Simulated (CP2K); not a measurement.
# NEXAFS of N-methylacetamide from linear-response TDDFT, part 2 of 2

Where do the core excitations of N-methylacetamide lie (O K edge), and which settings decide that?

CP2K 2026.2; core excitations of N-methylacetamide by linear-response TDDFT with core-valence separation.

So far. Step 2 (Geometry): The optimisation converged. Bond lengths (Å): C1–N2 1.455, N2–C3 1.372, C3–C4 1.519, C3–O5 1.236, C–H 1.096 to 1.101, N–H 1.013. Step 4 (GW2X correction, O K edge): Against PBEh(45%) in aug-cc-pVDZ, the leading line moves by +4.69 eV, to 532.22 eV.

**5. Another functional, O K edge**

Level of this step: core excitations by linear-response TDDFT with core-valence separation, all-electron GAPW, BHandHLYP (CP2K).

Changed: functional from PBEh(45%) to BHandHLYP.

The input, run.inp:

```
&GLOBAL
  PROJECT mol
  RUN_TYPE ENERGY
  PRINT_LEVEL LOW
  PREFERRED_DIAG_LIBRARY SCALAPACK
&END GLOBAL
&FORCE_EVAL
  &DFT
    BASIS_SET_FILE_NAME EMSL_BASIS_SETS
    POTENTIAL_FILE_NAME POTENTIAL
    AUTO_BASIS RI_XAS MEDIUM
    CHARGE 0
    &MGRID
      CUTOFF 300
      REL_CUTOFF 50
      NGRIDS 5
    &END MGRID
    &QS
      METHOD GAPW
    &END QS
    &POISSON
      PERIODIC NONE
      PSOLVER WAVELET
    &END POISSON
    &SCF
      SCF_GUESS ATOMIC
      EPS_SCF 1.0E-07
      MAX_SCF 60
    &END SCF
    &XC
      &XC_FUNCTIONAL
        &HYB_GGA_XC_BHANDHLYP
        &END HYB_GGA_XC_BHANDHLYP
      &END XC_FUNCTIONAL
      &HF
        FRACTION 0.5
        &MEMORY
          MAX_MEMORY 3600
        &END MEMORY
      &END HF
    &END XC
    &XAS_TDP
      &DONOR_STATES
        DEFINE_EXCITED BY_INDEX
        ATOM_LIST 5
        STATE_TYPES 1s
        N_SEARCH 5
        LOCALIZE
      &END DONOR_STATES
      TAMM_DANCOFF T
      N_EXCITED 30
      GRID O 150 200
      &KERNEL
        RI_REGION 3
        &XC_FUNCTIONAL
          &HYB_GGA_XC_BHANDHLYP
          &END HYB_GGA_XC_BHANDHLYP
        &END XC_FUNCTIONAL
        &EXACT_EXCHANGE
          FRACTION 0.5
        &END EXACT_EXCHANGE
      &END KERNEL
    &END XAS_TDP
    &LOCALIZE
    &END LOCALIZE
  &END DFT
  &SUBSYS
    &CELL
      ABC 14 14 14
      PERIODIC NONE
    &END CELL
    &TOPOLOGY
      &CENTER_COORDINATES
      &END CENTER_COORDINATES
    &END TOPOLOGY
    &COORD
      C     1.899389    0.053078    0.190531
      N     0.536249   -0.388949   -0.062597
      C    -0.523877    0.479541   -0.000900
      C    -1.896428   -0.142018   -0.196906
      O    -0.365353    1.687635    0.208398
      H     2.054539    1.028217   -0.286119
      H     2.101861    0.166738    1.266480
      H     2.600903   -0.675501   -0.231548
      H     0.354085   -1.378075   -0.184849
      H    -2.429274   -0.132887    0.763720
      H    -1.862438   -1.174357   -0.569115
      H    -2.469654    0.476578   -0.897095
    &END COORD
    &KIND C
      BASIS_SET aug-cc-pVDZ
      POTENTIAL ALL
    &END KIND
    &KIND N
      BASIS_SET aug-cc-pVDZ
      POTENTIAL ALL
    &END KIND
    &KIND O
      BASIS_SET aug-cc-pVDZ
      POTENTIAL ALL
    &END KIND
    &KIND H
      BASIS_SET aug-cc-pVDZ
      POTENTIAL ALL
    &END KIND
  &END SUBSYS
&END FORCE_EVAL
```

Run with:

```bash
OMP_NUM_THREADS=2 cp2k.psmp -i run.inp -o run.out
```

Numbers of over 12 decimals in the logs are rounded to 6 here.

Output:

```text
 [... SCF ...]
 Total energy:                                              -248.407667
 [...]
  # Start of calculations for donor state of type 1s for atom   5 of kind O
    The following localized MO(s) have been associated with the donor state(s)
    based on the overlap with the components of a minimal STO basis:
                                             Spin   MO index     overlap(sum)
                                                1          1          0.99577
    The next best overlap for spin 1 is 0.00000 for MO with index    1
    Mulliken population analysis retricted to the associated MO(s) yields:
                                                  Spin  MO index     charge
                                                     1         1      0.996
    Calculations done:
    First singlet XAS excitation energy (eV):                530.140602
  !===========================================================================!
  !     End of TDDFPT driven X-rays absorption spectroscopy calculations      !
  !===========================================================================!
 ENERGY| Total FORCE_EVAL ( QS ) energy [hartree]           -248.407667
```

The job ended after 70 s (2 threads of Arm Neoverse V2, shared host; peak memory 2 GiB; 2 min of CPU time).

Against PBEh(45%) in aug-cc-pVDZ, the leading line moves by +2.61 eV, to 530.14 eV; the strength of O5's goes from 0.0364 to 0.0384. The next line of O5 over the strength cut lies 3.67 eV higher, against 5.77.

**6. Another basis, O K edge**

Changed: basis from aug-cc-pVDZ to aug-pc-1.

The input, run.inp:

```
&GLOBAL
  PROJECT mol
  RUN_TYPE ENERGY
  PRINT_LEVEL LOW
  PREFERRED_DIAG_LIBRARY SCALAPACK
&END GLOBAL
&FORCE_EVAL
  &DFT
    BASIS_SET_FILE_NAME EMSL_BASIS_SETS
    POTENTIAL_FILE_NAME POTENTIAL
    AUTO_BASIS RI_XAS MEDIUM
    CHARGE 0
    &MGRID
      CUTOFF 300
      REL_CUTOFF 50
      NGRIDS 5
    &END MGRID
    &QS
      METHOD GAPW
    &END QS
    &POISSON
      PERIODIC NONE
      PSOLVER WAVELET
    &END POISSON
    &SCF
      SCF_GUESS ATOMIC
      EPS_SCF 1.0E-07
      MAX_SCF 60
    &END SCF
    &XC
      &XC_FUNCTIONAL
        &HYB_GGA_XC_PBEH
          _BETA 0.45
        &END HYB_GGA_XC_PBEH
      &END XC_FUNCTIONAL
      &HF
        FRACTION 0.45
        &MEMORY
          MAX_MEMORY 3600
        &END MEMORY
      &END HF
    &END XC
    &XAS_TDP
      &DONOR_STATES
        DEFINE_EXCITED BY_INDEX
        ATOM_LIST 5
        STATE_TYPES 1s
        N_SEARCH 5
        LOCALIZE
      &END DONOR_STATES
      TAMM_DANCOFF T
      N_EXCITED 30
      GRID O 150 200
      &KERNEL
        RI_REGION 3
        &XC_FUNCTIONAL
          &HYB_GGA_XC_PBEH
            _BETA 0.45
          &END HYB_GGA_XC_PBEH
        &END XC_FUNCTIONAL
        &EXACT_EXCHANGE
          FRACTION 0.45
        &END EXACT_EXCHANGE
      &END KERNEL
    &END XAS_TDP
    &LOCALIZE
    &END LOCALIZE
  &END DFT
  &SUBSYS
    &CELL
      ABC 14 14 14
      PERIODIC NONE
    &END CELL
    &TOPOLOGY
      &CENTER_COORDINATES
      &END CENTER_COORDINATES
    &END TOPOLOGY
    &COORD
      C     1.899389    0.053078    0.190531
      N     0.536249   -0.388949   -0.062597
      C    -0.523877    0.479541   -0.000900
      C    -1.896428   -0.142018   -0.196906
      O    -0.365353    1.687635    0.208398
      H     2.054539    1.028217   -0.286119
      H     2.101861    0.166738    1.266480
      H     2.600903   -0.675501   -0.231548
      H     0.354085   -1.378075   -0.184849
      H    -2.429274   -0.132887    0.763720
      H    -1.862438   -1.174357   -0.569115
      H    -2.469654    0.476578   -0.897095
    &END COORD
    &KIND C
      BASIS_SET aug-pc-1
      POTENTIAL ALL
    &END KIND
    &KIND N
      BASIS_SET aug-pc-1
      POTENTIAL ALL
    &END KIND
    &KIND O
      BASIS_SET aug-pc-1
      POTENTIAL ALL
    &END KIND
    &KIND H
      BASIS_SET aug-pc-1
      POTENTIAL ALL
    &END KIND
  &END SUBSYS
&END FORCE_EVAL
```

Output:

```text
 [... SCF ...]
 Total energy:                                              -248.222937
 [...]
  # Start of calculations for donor state of type 1s for atom   5 of kind O
    The following localized MO(s) have been associated with the donor state(s)
    based on the overlap with the components of a minimal STO basis:
                                             Spin   MO index     overlap(sum)
                                                1          1          0.99478
    The next best overlap for spin 1 is 0.00000 for MO with index    1
    Mulliken population analysis retricted to the associated MO(s) yields:
                                                  Spin  MO index     charge
                                                     1         1      0.995
    Calculations done:
    First singlet XAS excitation energy (eV):                526.972576
  !===========================================================================!
  !     End of TDDFPT driven X-rays absorption spectroscopy calculations      !
  !===========================================================================!
 ENERGY| Total FORCE_EVAL ( QS ) energy [hartree]           -248.222937
```

Run time: 70 s. Hardware: 2 threads; peak memory 2 GiB.

Against PBEh(45%) in aug-cc-pVDZ, the leading line moves by -0.56 eV, to 526.97 eV. The next line of O5 over the strength cut lies 5.13 eV higher, against 5.77.

| atom | energy (eV) | states | strength, one atom |
| --- | --- | --- | --- |
| O5 (bonded to C) | 526.97 | 1 | 0.0376 |
|  | 532.10 | 1 | 0.0019 |
|  | 532.58 | 1 | 0.0015 |
|  | 533.25 | 1 | 0.0033 |

**7. The O K edge level by level**

```csv
level,exact exchange (%),O5 (eV)
PBEh(45%),45,527.53
BHandHLYP,50,530.14
PBEh(45%) + GW2X,45,532.22
```

Leading lines.

**8. Summary of results**

| Item | Value |
| --- | --- |
| O 1s ionisation energy, PBEh(45%) + GW2X | O5 536.59 eV |
| O K edge, leading lines, PBEh(45%) + GW2X | O5 532.22 eV |

In words: At the O K edge the leading line of O5 moves from 527.5 eV (PBEh(45%)) to 530.1 eV (BHandHLYP); with GW2X it lies at 532.2 eV (PBEh(45%)). Lines are vertical, at one geometry, with no vibrational structure. GW2X ionisation energies and lines can be off by 1 to 2 eV either way, and a good line position may hide errors that cancel. These values hold no scalar relativity, about 0.4 eV for O 1s. Rydberg lines, and the discretised continuum above threshold, depend on the basis and the box.

[Banner, clock and machine lines of the logs are left out without a mark of their own.]

[Logs are printed without paths, hosts, clocks, repeated set-up lines and the standing remarks that a program may print on its own settings, such as how far it seeks lower states.]

[Hosts, paths, dates, database ids (printed as entryN), source tags and the programs' standing remarks are cut or masked in the printed files.]
